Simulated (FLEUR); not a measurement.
# Collinear magnetic orders of 1 ML V on Pt(001), 1 substrate layers with FLEUR, part 4 of 4

Aim: find out whether 1 ML V on Pt(001), 1 substrate layers carries moments, and which collinear order costs least.

FLEUR MaX-R8.1; LDA (VWN); all-electron FLAPW film, Dirac cores, scalar-relativistic bands.

So far, largest spin moment in the muffin-tin sphere (μB): step 2 (order 1, typed as ferro ++) 0.315; step 3 (run 2 (antiferro q=(1/2,1/2,0) +-+-)) 0.650; step 4 (run 3 (antiferro q=(0,1/2,0) +-+-)) 1.38; step 5 (order 4, typed as ferri +-) 0.315.

## 8. Spin–orbit coupling, moments along z

Level of this step: LDA (VWN); all-electron FLAPW film, Dirac cores, scalar-relativistic bands with spin-orbit coupling (FLEUR).

Spin–orbit coupling ties the spins to the lattice and lets orbital moments form.

A new self-consistent run of the start antiferro q=(0,1/2,0) +-+-, with the moments along z. The k list default-1 (kpts.xml, not shown) is a Γ-centred 10×5×1 mesh. The seed on Pt dies away in this run, so the pattern is judged on the other seeded atoms.

File inp.xml:

```
<?xml version="1.0" encoding="UTF-8" standalone="no"?>
<fleurInput fleurInputVersion="0.39">
   <comment>
      VPt
   </comment>
   <calculationSetup>
      <cutoffs Kmax="3.6" Gmax="10.8" GmaxXC="10.8" numbands="138"/>
      <scfLoop itmax="120" minDistance="0.00002" maxIterBroyd="15" imix="Anderson" alpha="0.03" precondParam="0.0" spinf="2.0" sdNocoIR="T"/>
      <coreElectrons ctail="T" frcor="F" kcrel="0" coretail_lmax="0"/>
      <xcFunctional name="vwn" relativisticCorrections="F"/>
      <magnetism jspins="2"/>
      <soc l_soc="T" theta="0.0" phi="0.0" spav="F"/>
      <expertModes spex="0" secvar="F"/>
      <geometryOptimization l_f="F" forcealpha="1.0" forcemix="BFGS" epsdisp="0.00001" epsforce="0.00001"/>
      <ldaU l_linMix="F" mixParam="0.05" spinf="1.0"/>
   </calculationSetup>
   <cell>
      <bzIntegration valenceElectrons="58.0" mode="hist" fermiSmearingEnergy="0.00183747">
         <kPointListSelection listName="default-1"/>
         <xi:include xmlns:xi="http://www.w3.org/2001/XInclude" href="kpts.xml"> </xi:include>
      </bzIntegration>
      <xi:include xmlns:xi="http://www.w3.org/2001/XInclude" href="sym.xml"> </xi:include>
      <filmLattice scale="1.0" dVac="9.28" dTilda="11.78">
         <bravaisMatrixFilm>
            <row-1>    5.2404580976381219     0.0000000000000000</row-1>
            <row-2>    0.0000000000000000    10.4809161952762437</row-2>
         </bravaisMatrixFilm>
         <vacuumEnergyParameters vacuum="1" spinUp="-.25" spinDown="-.25"/>
         <vacuumEnergyParameters vacuum="2" spinUp="-.25" spinDown="-.25"/>
      </filmLattice>
   </cell>
   <atomSpecies>
      <species name="Platinum (.600" element="Pt" atomicNumber="78">
         <mtSphere radius="2.45" gridPoints="811" logIncrement="0.016"/>
         <atomicCutoffs lmax="10" lnonsphr="8"/>
         <electronConfig flipSpins="F">
            <coreConfig>(1s1/2) (2s1/2) (2p1/2) (2p3/2) (3s1/2) (3p1/2) (3p3/2) (4s1/2) (3d3/2) (3d5/2) (4p1/2) (4p3/2) (5s1/2) (4d3/2) (4d5/2) (4f5/2) (4f7/2)</coreConfig>
            <valenceConfig>(5p1/2) (5p3/2) (6s1/2) (5d3/2) (5d5/2)</valenceConfig>
            <stateOccupation state="(6s1/2)" spinUp="0.5" spinDown="0.5"/>
            <stateOccupation state="(5d3/2)" spinUp="1.8" spinDown="1.8"/>
            <stateOccupation state="(5d5/2)" spinUp="3.0" spinDown="2.4"/>
         </electronConfig>
         <energyParameters s="6" p="6" d="5" f="5"/>
         <lo type="SCLO" l="1" n="5" eDeriv="0"/>
      </species>
      <species name="Platinum (-.600" element="Pt" atomicNumber="78">
         <mtSphere radius="2.45" gridPoints="811" logIncrement="0.016"/>
         <atomicCutoffs lmax="10" lnonsphr="8"/>
         <electronConfig flipSpins="F">
            <coreConfig>(1s1/2) (2s1/2) (2p1/2) (2p3/2) (3s1/2) (3p1/2) (3p3/2) (4s1/2) (3d3/2) (3d5/2) (4p1/2) (4p3/2) (5s1/2) (4d3/2) (4d5/2) (4f5/2) (4f7/2)</coreConfig>
            <valenceConfig>(5p1/2) (5p3/2) (6s1/2) (5d3/2) (5d5/2)</valenceConfig>
            <stateOccupation state="(6s1/2)" spinUp="0.5" spinDown="0.5"/>
            <stateOccupation state="(5d3/2)" spinUp="1.8" spinDown="1.8"/>
            <stateOccupation state="(5d5/2)" spinUp="2.4" spinDown="3.0"/>
         </electronConfig>
         <energyParameters s="6" p="6" d="5" f="5"/>
         <lo type="SCLO" l="1" n="5" eDeriv="0"/>
      </species>
      <species name="Vanadium (1.501" element="V" atomicNumber="23">
         <mtSphere radius="2.45" gridPoints="811" logIncrement="0.015"/>
         <atomicCutoffs lmax="10" lnonsphr="8"/>
         <electronConfig flipSpins="F">
            <coreConfig>(1s1/2) (2s1/2) (2p1/2) (2p3/2)</coreConfig>
            <valenceConfig>(3s1/2) (3p1/2) (3p3/2) (4s1/2) (3d3/2) (3d5/2)</valenceConfig>
            <stateOccupation state="(3d3/2)" spinUp="0.6" spinDown="0.6"/>
            <stateOccupation state="(3d5/2)" spinUp="1.6505" spinDown="0.1495"/>
         </electronConfig>
         <energyParameters s="4" p="4" d="3" f="4"/>
         <lo type="SCLO" l="0" n="3" eDeriv="0"/>
         <lo type="SCLO" l="1" n="3" eDeriv="0"/>
      </species>
      <species name="Vanadium (-1.501" element="V" atomicNumber="23">
         <mtSphere radius="2.45" gridPoints="811" logIncrement="0.015"/>
         <atomicCutoffs lmax="10" lnonsphr="8"/>
         <electronConfig flipSpins="F">
            <coreConfig>(1s1/2) (2s1/2) (2p1/2) (2p3/2)</coreConfig>
            <valenceConfig>(3s1/2) (3p1/2) (3p3/2) (4s1/2) (3d3/2) (3d5/2)</valenceConfig>
            <stateOccupation state="(3d3/2)" spinUp="0.6" spinDown="0.6"/>
            <stateOccupation state="(3d5/2)" spinUp="0.1495" spinDown="1.6505"/>
         </electronConfig>
         <energyParameters s="4" p="4" d="3" f="4"/>
         <lo type="SCLO" l="0" n="3" eDeriv="0"/>
         <lo type="SCLO" l="1" n="3" eDeriv="0"/>
      </species>
   </atomSpecies>
   <atomGroups>
      <atomGroup species="Platinum (.600">
         <filmPos label="                   1">.0000000000 .0000000000 -1.7900075032</filmPos>
         <force calculate="T" relaxXYZ="TTT"/>
      </atomGroup>
      <atomGroup species="Platinum (-.600">
         <filmPos label="                   2">.0000000000 1.000/2.000 -1.7900075032</filmPos>
         <force calculate="T" relaxXYZ="TTT"/>
      </atomGroup>
      <atomGroup species="Vanadium (1.501">
         <filmPos label="                   3">1.000/2.000 1.000/4.000 1.7900075032</filmPos>
         <force calculate="T" relaxXYZ="TTT"/>
      </atomGroup>
      <atomGroup species="Vanadium (-1.501">
         <filmPos label="                   4">1.000/2.000 -1.000/4.000 1.7900075032</filmPos>
         <force calculate="T" relaxXYZ="TTT"/>
      </atomGroup>
   </atomGroups>
   <output dos="F" band="F" slice="F">
      <bandDOS minEnergy="-.5*Htr" maxEnergy="0.5*Htr" sigma="0.015" storeEVData="T"/>
      <plotting iplot="0" polar="F">
         <plot TwoD="T" vec1="  1.0  0.0  0.0" vec2="  0.0  1.0  0.0" vec3="  0.0  0.0  1.0" zero="  0.0  0.0 -0.5" file="plot"/>
      </plotting>
      <moessbauerParams electricFieldGradient="F" isomerShift="F" coreHyperfine="F" valenceHyperfine="F"/>
   </output>
</fleurInput>
```

File crystal.txt:

```
VPt
&input film=T cartesian=F /
2.77313100000  0.00000000000  0.00000000000
0.00000000000  5.54626200000  0.00000000000
0.00000000000  0.00000000000  1.00000000000
1.8897261246
1.0 1.0 1.0

4
78 0.00000000000  0.00000000000  -1.79000750318 : 0.600
78 0.00000000000  0.50000000000  -1.79000750318 : -0.600
23 0.50000000000  0.25000000000  1.79000750318 : 1.501
23 0.50000000000  0.75000000000  1.79000750318 : -1.501

&soc 0.0000000 0.0000000 /
&kpt div1=10 div2=5 div3=1 gamma=T /
```

Launch:

```
$ OMP_NUM_THREADS=1 inpgen -f crystal.txt > inpgen.log  # inp.xml is then edited as shown
$ OMP_NUM_THREADS=1 mpirun -n 4 fleur_MPI > fleur.log
```

Output:

```text
[banner, memory and clock lines left out]
Welcome to FLEUR        (www.flapw.de)
      MaX-Release 8.1          (www.max-centre.eu)

 ========== k-point set info ==========
 Selected k-point list: default-1
 k-point list type: mesh
 0 x 0 x 0
 Number of k points: 52

 [... set-up left out ...]
 Iteration:     1   Distance:      38.43209755 me/bohr^3
 Iteration:     2   Distance:      14.40567838 me/bohr^3
 Iteration:     3   Distance:      13.54795828 me/bohr^3
 Iteration:     4   Distance:       7.28502225 me/bohr^3
 Iteration:     5   Distance:       6.68445177 me/bohr^3
 Iteration:     6   Distance:       4.48767839 me/bohr^3
 Iteration:     7   Distance:       4.10421733 me/bohr^3
 Iteration:     8   Distance:       3.58011294 me/bohr^3
 Iteration:     9   Distance:       1.37607153 me/bohr^3
 Iteration:    10   Distance:       2.15298333 me/bohr^3
[... 27 iterations left out ...]
 Iteration:    38   Distance:       0.00096333 me/bohr^3
 Iteration:    39   Distance:       0.00090153 me/bohr^3
 Iteration:    40   Distance:       0.00047404 me/bohr^3
 Iteration:    41   Distance:       0.00015095 me/bohr^3
 Iteration:    42   Distance:       0.00012090 me/bohr^3
 Iteration:    43   Distance:       0.00004468 me/bohr^3
 Iteration:    44   Distance:       0.00004347 me/bohr^3
 Iteration:    45   Distance:       0.00004156 me/bohr^3
 Iteration:    46   Distance:       0.00002740 me/bohr^3
 Iteration:    47   Distance:       0.00001232 me/bohr^3

 ********************************************************************
 Run finished successfully
 Stop message:
   all done
 ********************************************************************

--- out.xml (last complete iteration) ---
<iteration numberForCurrentRun="   47" overallNumber="   47">
         [... left out ...]
         <bandgap value="0.0000000091" units="eV"/>
         <sumValenceSingleParticleEnergies value="-62.2664640534" units="Htr"/>
         <FermiEnergy value="-0.1763201666" units="Htr"/>
         [... left out ...]
         <magneticMomentsInMTSpheres units="muBohr">
            <globalMagMoment atomType="1" vec="0.00000   0.00000   0.00000"/>
            <globalMagMoment atomType="2" vec="0.00000   0.00000   0.00000"/>
            <globalMagMoment atomType="3" vec="0.00000   0.00000   1.38039"/>
            <globalMagMoment atomType="4" vec="0.00000   0.00000  -1.38039"/>
         </magneticMomentsInMTSpheres>
         <orbitalMomentsInMTSpheres units="muBohr">
            <globalMagMoment atomType="1" vec="0.00000   0.00823   0.00000"/>
            <globalMagMoment atomType="2" vec="0.00000  -0.00823   0.00000"/>
            <globalMagMoment atomType="3" vec="0.00000   0.00000  -0.01496"/>
            <globalMagMoment atomType="4" vec="0.00000   0.00000   0.01496"/>
         </orbitalMomentsInMTSpheres>
         [... left out ...]
         <totalEnergy value="   -38767.7351870758" units="Htr">
            <sumOfEigenvalues value="   -23860.3504053587">
               <coreElectrons value="-23798.0839413053"/>
               <valenceElectrons value="-62.2664640534"/>
            </sumOfEigenvalues>
         [... left out ...]
            <freeEnergy value="-38767.7372253727"/>
            <extrapolationTo0K value="-38767.7362062242"/>
         </totalEnergy>
         <densityConvergence units="me/bohr^3">
            <chargeDensity spin="1" distance="0.0000079992"/>
            <chargeDensity spin="2" distance="0.0000089922"/>
            <overallChargeDensity distance="0.0000117401"/>
            <spinDensity distance="0.0000123233"/>
         </densityConvergence>
      </iteration>
```

Run time: 9.5 min. Hardware: 4 MPI ranks of Intel Xeon 6975P-C (Granite Rapids), shared host; peak memory 1.7 GiB.

Spin moment in the muffin-tin sphere by atom:

| atom | spin moment in the muffin-tin sphere (μB) |
| --- | --- |
| Pt1 | 0.00 |
| Pt2 | 0.00 |
| V3 | 1.38 |
| V4 | -1.38 |

This step gave:

```yaml
free_energy: -1054923.8715 eV
program_s_band_gap_on_this_mesh_in_a_metal_only_a_level_spacing: 9.10e-9 eV
magnetization: 0 μB
final_state: antiferromagnetic
orbital_moment_along_the_spin: -0.01496 μB
```

Orbital moment in the sphere, along the spin axis by atom:

| atom | orbital moment in the sphere, along the spin axis (μB) |
| --- | --- |
| Pt1 | 0.0000 |
| Pt2 | 0.0000 |
| V3 | -0.0150 |
| V4 | 0.0150 |

## 9. Summary of results

```yaml
lowest_state_found: antiferromagnetic (typed antiferro q=(0,1/2,0) +-+-)
largest_site_spin_moment: 1.38 μB
next_finished_state: ferromagnetic, 11.6 meV a seeded atom higher
energy_gained_by_spin_polarisation: 12.5 meV a seeded atom
orbital_moment_on_the_atom_of_largest_spin_along_its_spin_spin_orbit_run: -0.0150 μB
```

In words: The lowest state found is antiferromagnetic, reached from the start antiferro q=(0,1/2,0) +-+-, with moments up to 1.38 μB. The next finished state costs 12 meV a seeded atom. Spin polarisation gains little, as in a weak itinerant magnet. On the atom of largest spin the orbital moment is almost quenched. Only 5 starts were tried; other patterns of signs, canted and longer-period orders were not. With one substrate layer the cell is a free-standing, unrelaxed film and no surface.

[Logs and program files are shortened in this print: banners, set-up blocks, solver, clock and traceback lines can be left out without a mark of their own.]

[Logs are printed without paths, hosts, clocks, repeated set-up lines and the standing remarks that a program may print on its own settings, such as how far it seeks lower states.]

[Hosts, paths, dates, database ids (printed as entryN), source tags and the programs' standing remarks are cut or masked in the printed files.]

[Where a cell is said to come from a database of computed structures, the database is the Materials Project.]
